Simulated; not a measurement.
# SnS2 (1T monolayer): band gap by G0W0 on PBEsol

Aim: the quasiparticle gap of SnS2 (1T monolayer), starting from PBEsol.

Calculated with an electronic-structure code; PBEsol, then G0W0 on it, plane waves, PAW.

## Step 1: The starting structure

The cell holds 3 atoms: 1 Sn and 2 S. Cell: a = 3.620 Å, b = 3.620 Å, c = 29.100 Å, α = 90.0°, β = 90.0°, γ = 120.0°. Vacuum lies along c.

The structure was relaxed with PBEsol-D3(BJ). The runs that relaxed it are not among those shown. The Coulomb interaction is cut off across the vacuum.

## Step 2: Bands along the symmetry lines

Levels along a band path, at the cheap level, show where the edges lie and whether the meshes to come will hold them.

This step: DFT, PBEsol, plane waves, PAW; PAW set soft_1.

Input file input.yaml:

```yaml
crystal:
  lattice:
    - [3.6201375168, 0.0, 0.0]
    - [-1.8100687584, 3.1351310548, 0.0]
    - [0.0, 0.0, 29.1]
  atoms:
    - { symbol: Sn, position: [0.0, 0.0, 0.5] }
    - { symbol: S, position: [0.3333333333, 0.6666666667, 0.5508457776] }
    - { symbol: S, position: [0.6666666667, 0.3333333333, 0.4491542224] }
  periodic: [true, true, false]
kpoints:
  mp_grid: { grid: [6, 6, 1] }
  band_path:
    path:
      - [0, 0, 0]
      - [0.5, 0, 0]
      - [0.3333333333333, 0.3333333333333, 0]
      - [0, 0, 0]
    npoints: 10
hamiltonian:
  xc: pbesol
  pseudopotentials: { kind: paw, paw: { folder: soft_1 }, xc_functional: pbe }
scf:
  occupations: { method: fermi_dirac, width: 0.02 }
  n_extra_bands: 5
output:
  eigenvalues: true
  write_density: true
  write_potential: true
  elf: true
  volumetric_format: npy
```

Launch:

```bash
> dft run input.yaml --threads 8 --pin off --max-ram 17510MiB --backend cpu --events-out ev --progress --plain --runs-dir out
```

Numbers of over 12 decimals in the logs are rounded to 6 here.

The program printed:

```text
scf.n_extra_bands = 5 over 13 filled bands (N_el = 26.0): the run solves 18 bands
Engine: dft, x86_64-unknown-linux-gnu
Pseudopotentials: kind: paw
Pseudopotential: Sn, paw, valence charge 14, recommended cutoff 420 eV (normal), soft_1/Sn.paw
Pseudopotential: S, paw, valence charge 6, recommended cutoff 420 eV (normal), soft_1/S.paw
Functional definition: PBEsol
  exchange = pbesol_x
  correlation = pbesol_c
Crystal: 3 atoms, lattice volume = 330.274 Å³
Basis set: ecut = 420 eV, 6337 PW (Γ)
Bands: 18, of which v1, the nominal top of the filled ones, is band 13 counted from 1 (12 counted from 0)
Symmetry: 12 space group operations
Space group: P-3m1 (ITA 164), of the structure as read, at distance tolerance 6.9e-5 Å
k-points: 7 of 36
Non-local potential: Sn, projectors of the file, l = 0: 2, l = 1: 2, l = 2: 2, l = 3: 1
Non-local potential: S, projectors of the file, l = 0: 2, l = 1: 2, l = 2: 1
PAW form: soft (Blöchl's): semilocal exchange-correlation on the pseudo side does not see the compensation charge
PAW frozen core: Sn, regenerated for the run's functional, and the local potential with it (the file was generated under x = pbe(κ = 0.804, μ = 0.219515), c = pbe(β = 0.066725))
PAW frozen core: S, regenerated for the run's functional, and the local potential with it (the file was generated under x = pbe(κ = 0.804, μ = 0.219515), c = pbe(β = 0.066725))
PAW one-centre angular grid: Sn, 590 points (default); XC on 64 Gauss nodes
PAW one-centre angular grid: S, 110 points (default); XC on 64 Gauss nodes
Initial density: superposition of atomic densities (neutral atoms: chi_scale 0, normalization atom)
Initial wavefunctions: pseudopotential atomic-orbital guess
Functional: x = pbesol(κ = 0.804, μ = 0.123457), c = pbesol(β = 0.046)
SCF iter   1: F=—  HF=-7721.338473 eV  |F-HF|=—  |Δ(HF+E_count)|=         —  Δρ=1.76e-2  dr2=1.54e0  ethr=3.10e-3  ⟨swp⟩=17.9  Hψ=1382  notcnv=0
preconditioner: auto → none  [insulator: Δε(μ)=1.998 eV  Ē_g=16.061 eV  σ=0.020 eV  W_gap=1.00  n_scr=16 (ndim 8)  ℏωp=10.4 eV  f_vac=0.760  D(μ)=0.00/eV (n_scr^D=0)  ε∞_Penn≈1.4]
SCF iter   2: F=—  HF=-7720.943517 eV  |F-HF|=—  |Δ(HF+E_count)|=   3.95e-1  Δρ=8.18e-3  dr2=3.38e-1  ethr=3.10e-3  ⟨swp⟩=4.9  Hψ=404  notcnv=0  defer=7
SCF iter   3: F=—  HF=-7720.875679 eV  |F-HF|=—  |Δ(HF+E_count)|=   6.78e-2  Δρ=4.14e-3  dr2=6.45e-2  ethr=1.30e-3  ⟨swp⟩=4.4  Hψ=290  notcnv=0  defer=7
SCF iter   4: F=—  HF=-7720.865372 eV  |F-HF|=—  |Δ(HF+E_count)|=   1.03e-2  Δρ=1.81e-3  dr2=7.29e-3  ethr=2.48e-4  ⟨swp⟩=3.4  Hψ=259  notcnv=0  defer=7
SCF iter   5: F=—  HF=-7720.864519 eV  |F-HF|=—  |Δ(HF+E_count)|=   8.53e-4  Δρ=3.59e-4  dr2=3.13e-4  ethr=2.80e-5  ⟨swp⟩=3.4  Hψ=233  notcnv=0  defer=7
SCF iter   6: F=—  HF=-7720.864554 eV  |F-HF|=—  |Δ(HF+E_count)|=   3.47e-5  Δρ=5.01e-5  dr2=5.77e-6  ethr=1.20e-6  ⟨swp⟩=3.4  Hψ=273  notcnv=0  defer=7
SCF iter   7: F=—  HF=-7720.864537 eV  |F-HF|=—  |Δ(HF+E_count)|=   1.70e-5  Δρ=2.63e-5  dr2=2.97e-6  ethr=2.22e-8  ⟨swp⟩=3.1  Hψ=276  notcnv=0  defer=7
SCF iter   8: F=—  HF=-7720.864535 eV  |F-HF|=—  |Δ(HF+E_count)|=   1.32e-6  Δρ=9.06e-6  dr2=3.48e-7  ethr=1.14e-8  ⟨swp⟩=2.3  Hψ=207  notcnv=0  defer=7
SCF iter   9: F=-7720.864535 eV  HF=-7720.864535 eV  |F-HF|=1.63e-8  |Δ(HF+E_count)|=   1.79e-7  Δρ=1.92e-6  dr2=1.61e-8  ethr=3.85e-10  ⟨swp⟩=16.1  Hψ=646  notcnv=0
SCF 1 converged in 9 iterations: F = -7720.864535 eV  dr2 = 1.61e-8
  greatest PAW one-centre occupation: 0.994 electrons in one spin orbital (limit 2), on the Sn atom at site 0 (counted from 0), in its partial waves of l = 2
NSCF: frozen V_eff on 31 k-points
WARN: The output density's exchange-correlation potential varies sharply where the density is thin. Do not read a vacuum level from v_tot or v_xc, or from such a field of the output density. On a cell that repeats whose density bears no net charge and no dipole along the vacuum's axis use v_es (v_loc + v_h of the components); under efield.dipole_correction with no amplitude use v_es + v_field, which holds any externa [...]
SCF converged after 9 iterations
Free energy (F): -7720.864535 eV
Harris-Foulkes:  -7720.864535 eV  (|F-HF|=1.63e-8)
Internal energy: -7720.864535 eV  (E = F + TS)
E sigma→0 (E₀):  -7720.864535 eV
Fermi energy:    -5.936681 eV
--- Per-component energies (eV) ---
  E_band       = -458.901294
  E_kinetic    = 379.859030
  E_local      = -33468.710808  (includes V_loc(G=0)·N_el)
  E_nonlocal   = 216.845280
  E_hartree    = 16502.056762
  E_xc         = -299.795607
  E_vxc        = -244.504798  (∫ρ·V_xc dr)
  E_paw        = -5483.048911  (= ΣΔE_a)
  E_vpaw       = -346.513299  (= ΣTr[D̂ρ^β])
  E_aug_tail   = 0.000294  (compensation charges beyond the density's cutoff)
  E_ewald      = 14431.520687
  E_core_change = 0.408738  (= ΣΔE_core)
  E_smearing   = -0.000000  (= −TS)
  E_closure    = -0.000000  (closes the sum)
  Σ components = -7720.864535   (vs F -7720.864535, Δ=0.00e0)
--- Band table (eV; the first three rows and the last of 7) ---
  k-point 0: bands = [... 9 lower, -7.1864, -7.1864, -6.7829, -6.7829, -4.1605, -2.9112, -1.2524, -1.2524, ... 1 higher]
  k-point 1: bands = [... 9 lower, -7.8648, -7.8482, -7.5471, -6.7069, -3.6555, -2.0310, -1.0436 (-1.0436°), -0.6431, ... 1 higher]
  k-point 2: bands = [... 9 lower, -8.8804, -8.6910, -7.3170, -6.8840, -4.6395, -1.8211, -0.6283, -0.0755, ... 1 higher]
  k-point 6: bands = [... 9 lower, -10.4410, -10.0361, -7.4506, -7.4506, -4.0335, -0.6595, -0.6595, 0.9099, ... 1 higher]
  ° read free of the cell's end (the report's vacuum.weakly_bound_levels)
```

It took 1.2 s on 8 threads of AMD EPYC 7B13 (Zen 3), shared host; peak memory 0.62 GiB.

In the SCF lines HF is the Harris–Foulkes energy and dr2 the Hartree energy of the density residual, in eV; the loop may stop once dr2 is under the threshold and the program's other checks hold. Hψ counts applications of the Hamiltonian.

Numbers from this step:

* filled bands: 13
* gap: 1.520 eV
* valence top at: k = (0.150, 0.000, 0.000)
* conduction bottom at: M
* least direct gap: 1.812 eV
* cell height: 29.10 Å
* thickness between outer atoms: 2.959 Å
* ionisation potential (top face): 6.700 eV
* electron affinity (top face): 5.180 eV

The gap is indirect, with the least direct gap 0.29 eV higher.

Electronic bands along the path, in eV, zero at the top of the highest nominally filled band:

```csv
point,band 10,band 11,band 12,band 13,band 14,band 15,band 16,band 17
Γ,-0.49,-0.49,-0.08,-0.08,2.54,3.79,5.45,5.45
halfway,-1.83,-1.62,-0.72,-0.08,2.62,4.91,6.14,6.45
M,-2.32,-2.18,-0.60,-0.29,1.52,4.67,6.11,6.23
halfway,-3.19,-2.47,-0.82,-0.56,2.33,5.73,6.12,6.60
K,-3.74,-3.34,-0.75,-0.75,2.67,6.04,6.04,7.61
halfway,-2.82,-1.37,-0.90,-0.41,2.97,5.57,5.93,6.32
Γ,-0.49,-0.49,-0.08,-0.08,2.54,3.79,5.45,5.45
```

Valence density in the ca plane at fractional y = 0.000, with atoms of Sn within 0.2 Å of it. It is the smooth field of the valence electrons, not physical close to the nuclei.

Ten steps, logarithmic in the rise over the least value, from '0' (0 e/Å³) to '9' (11 e/Å³), each cell a mean:
```
00000000000000000000125898521000000000000000
00000000000000000001123565321100000000000000
00000000000000000012222232222210000000000000
00000000000000000112322212223211000000000000
00000000000000000122332111233221000000000000
00000000000000000012222222222210000000000000
00000000000000000011223444322110000000000000
00000000000000000001124787421100000000000000
00000000000000000000126999621000000000000000
```
Columns run along c (16.0 Å, from fractional 0.20 to 0.75 of the cell), rows up along a (3.6 Å). Atoms in or near the plane, at fractional coordinates: Sn at (0.50, 0.00).

Electrostatic potential energy in the ca plane at fractional y = 0.000, with atoms of Sn within 0.2 Å of it. With pseudopotentials it is smooth inside the atoms' cores, unlike the true potential.

Ten even steps from '0' (-26 eV) to '9' (0 eV), each cell a mean:
```
99999999999999999999740483048999999999999999
99999999999999999999862000268999999999999999
99999999999999999998876434678899999999999999
99999999999999999987777777777789999999999999
99999999999999999987678888876789999999999999
99999999999999999988777767777899999999999999
99999999999999999998874102478899999999999999
99999999999999999999850030058999999999999999
99999999999999999999730696037999999999999999
```
Columns run along c (16.0 Å, from fractional 0.20 to 0.75 of the cell; values clipped at the 3rd and 97th percentile), rows up along a (3.6 Å). Atoms in or near the plane, at fractional coordinates: Sn at (0.50, 0.00).

## Step 3: The quasiparticle correction

Now the one-shot GW correction: screening in the RPA, then the self-energy of the levels asked for. This step takes PAW set soft_1 files.

This step: G0W0 on PBEsol, plane waves, PAW; PAW set soft_1.

input.yaml, the sections that differ from step 2:

```yaml
kpoints:
  mp_grid: { grid: [6, 6, 1] }
scf:
  occupations: { method: fixed }
  convergence: { dr2_threshold: 1.0e-10 }
gw:
  n_empty_bands: 487
  ecut_chi: 75.0
  qp_bands: [v2, c2]
  qp_kpoints: band_edges
  screening: { model: contour_deformation }
# crystal, hamiltonian: as in step 2
# output: removed
```

The program printed:

```text
[...]
Crystal: 3 atoms, lattice volume = 330.274 Å³
Basis set: ecut = 420 eV, 6337 PW (Γ)
Bands: 17, of which v1, the nominal top of the filled ones, is band 13 counted from 1 (12 counted from 0)
Symmetry: 12 space group operations
[...]
k-points: 7 of 36
[...]
SCF iter   1: F=—  HF=-7721.341964 eV  |F-HF|=—  |Δ(HF+E_count)|=         —  Δρ=1.74e-2  dr2=1.49e0  ethr=3.10e-3  ⟨swp⟩=8.7  Hψ=795  notcnv=0  defer=12
[...]
SCF iter  11: F=-7720.864535 eV  HF=-7720.864535 eV  |F-HF|=1.09e-11  |Δ(HF+E_count)|=  1.64e-11  Δρ=3.84e-8  dr2=4.52e-12  ethr=1.00e-12  ⟨swp⟩=15.9  Hψ=839  notcnv=0
SCF 1 converged in 11 iterations: F = -7720.864535 eV  dr2 = 4.52e-12
[...]
NSCF: frozen V_eff on 7 k-points
G₀W₀ screening: q 1/7
[... further progress lines ...]
SCF converged after 11 iterations
Free energy (F): -7720.864535 eV
[...]
Internal energy: -7720.864535 eV  (E = F + TS)
E sigma→0 (E₀):  -7720.864535 eV
Fermi energy:    -6.706949 eV
[...]
--- Band table (eV; the first three rows and the last of 7) ---
  k-point 0: bands = [... 9 lower, -7.1865, -7.1865, -6.7830, -6.7830, -4.1606, -2.9112, -1.2525, -1.2525]
  k-point 1: bands = [... 9 lower, -7.8648, -7.8483, -7.5471, -6.7069, -3.6556, -2.0311, -1.0436, -0.6432]
  k-point 2: bands = [... 9 lower, -8.8805, -8.6911, -7.3170, -6.8840, -4.6396, -1.8212, -0.6284, -0.0756]
  k-point 6: bands = [... 9 lower, -10.4411, -10.0361, -7.4506, -7.4506, -4.0336, -0.6596, -0.6596, 0.9099]
--- G₀W₀: contour deformation, 6 samples at zero and on the imaginary axis and 2 off it, 36 q-points, 487 empty bands' worth ---
  eigenvalues of the whole cell's RPA ε∞ on this k-mesh (on a slab, of 1 + 4πα/V) = 1.1575, 2.5219, 2.5219; static W/v taken at q = 0 is 0.584767
  bands read: the sum over 500 bands ends inside a degenerate multiplet in 1 slot, whose members it reads at an even weight; the widest, k=0: bands 500 to 501 (counted from 1) at 1/2 each
  gw.qp_kpoints: band_edges: 7 of 7 stored k-points solved, in 1 pass; an edge of the gap read off the rows below is read off those points alone
    ik  band        ε_KS         Σx   Σc(E_QP)       V_xc       Z   E_QP_lin       E_QP  E_QP is
     0    12     -6.7830   -18.3609     1.7719   -16.0307  0.7339    -7.3488    -7.3413  root
     0    13     -6.7830   -18.3609     1.7719   -16.0307  0.7339    -7.3488    -7.3413  root
     0    14     -4.1606   -11.2309    -3.1606   -15.2106  0.7756    -3.3299    -3.3414  root
     0    15     -2.9112    -8.0494    -3.7794   -12.6284  0.7850    -2.0993    -2.1117  root
     1    12     -7.5471   -17.4327     2.3930   -14.3056  0.7210    -8.2992    -8.2812  root
     1    13     -6.7069   -18.2841     1.7812   -15.9355  0.7345    -7.2817    -7.2743  root
     1    14     -3.6556   -11.6334    -3.3862   -15.9118  0.7560    -2.7432    -2.7634  root
     1    15     -2.0311    -7.9494    -3.8364   -12.5725  0.7771    -1.2320    -1.2443  root
     2    12     -7.3170   -17.8367     2.2927   -14.8331  0.7239    -8.0434    -8.0278  root
     2    13     -6.8840   -18.2194     1.8625   -15.7665  0.7318    -7.4830    -7.4744  root
     2    14     -4.6396   -10.5731    -3.1613   -14.5654  0.7665    -3.7958    -3.8087  root
     2    15     -1.8212    -7.8241    -3.8813   -12.5003  0.7773    -1.0138    -1.0263  root
     3    12     -7.3005   -17.8844     2.2445   -14.9390  0.7238    -8.0166    -8.0013  root
     3    13     -6.9922   -18.2112     1.9097   -15.7011  0.7301    -7.6020    -7.5925  root
     3    14     -5.1805   -10.5197    -2.9718   -14.2846  0.7693    -4.3771    -4.3875  root
     3    15     -2.0286    -7.5883    -3.8552   -12.2283  0.7728    -1.2351    -1.2438  root
     4    12     -7.5962   -17.4279     2.0263   -14.7828  0.7219    -8.2290    -8.2149  root
     4    13     -7.1129   -17.8583     2.1445   -15.0325  0.7286    -7.8070    -7.7942  root
     4    14     -3.7353   -11.7044    -3.3786   -15.9862  0.7497    -2.8113    -2.8322  root
     4    15     -1.1337    -7.7067    -4.0719   -12.6199  0.7854    -0.2818    -0.2924  root
     5    12     -7.6541   -17.4895     2.1710   -14.6679  0.7183    -8.3209    -8.3046  root
     5    13     -7.1370   -17.9810     2.1607   -15.1418  0.7264    -7.8285    -7.8155  root
     5    14     -4.2532   -11.2306    -3.1759   -15.2655  0.7564    -3.3786    -3.3942  root
     5    15     -1.0288    -7.7327    -4.0036   -12.5660  0.7765    -0.1859    -0.1992  root
     6    12     -7.4506   -17.7430     2.2448   -14.8187  0.7206    -8.1455    -8.1301  root
     6    13     -7.4506   -17.7430     2.2448   -14.8187  0.7206    -8.1455    -8.1301  root
     6    14     -4.0336   -11.0392    -3.3071   -15.2264  0.7529    -3.1352    -3.1535  root
     6    15     -0.6596    -7.8214    -4.1077   -12.7814  0.7731     0.2182     0.1928  root
```

Elapsed: 62 s, on 8 threads; peak memory 4.6 GiB; 7.4 min of CPU time.

This step gave:

* bands summed: 500
* plane waves in the screening matrix: 515
* q-points in the mesh: 36
* G0W0 gap on the mesh: 2.887 eV
* k of the valence top: 0, 0.1667, 0
* k of the conduction bottom: 0, -0.5, 0
* starting gap on the mesh: 1.526 eV
* Z at the valence top: 0.7345
* Z at the conduction bottom: 0.7693
* least direct G0W0 gap on the computed points: 3.205 eV

The gap on the mesh goes from 1.53 eV to 2.89 eV, a correction of +1.36 eV. Between the two edge states, bare exchange in place of the xc potential would open the gap by 6.11 eV, and correlation takes back 4.75 eV.

(Continued in part 2 of 2.)

[Paths, hosts, dates, memory and timing lines, banners, echoed tables and standing remarks are left out of the program output.]

[Logs are printed without paths, hosts, clocks, repeated set-up lines and the standing remarks that a program may print on its own settings, such as how far it seeks lower states.]

[Runs of the session that timed out or met a known fault of the program may be left out.]

[Cells called generated may have been cut or substituted from an entry of the Crystallography Open Database or the Materials Project.]

[Hosts, paths, dates, database ids (printed as entryN), source tags and the programs' standing remarks are cut or masked in the printed files.]
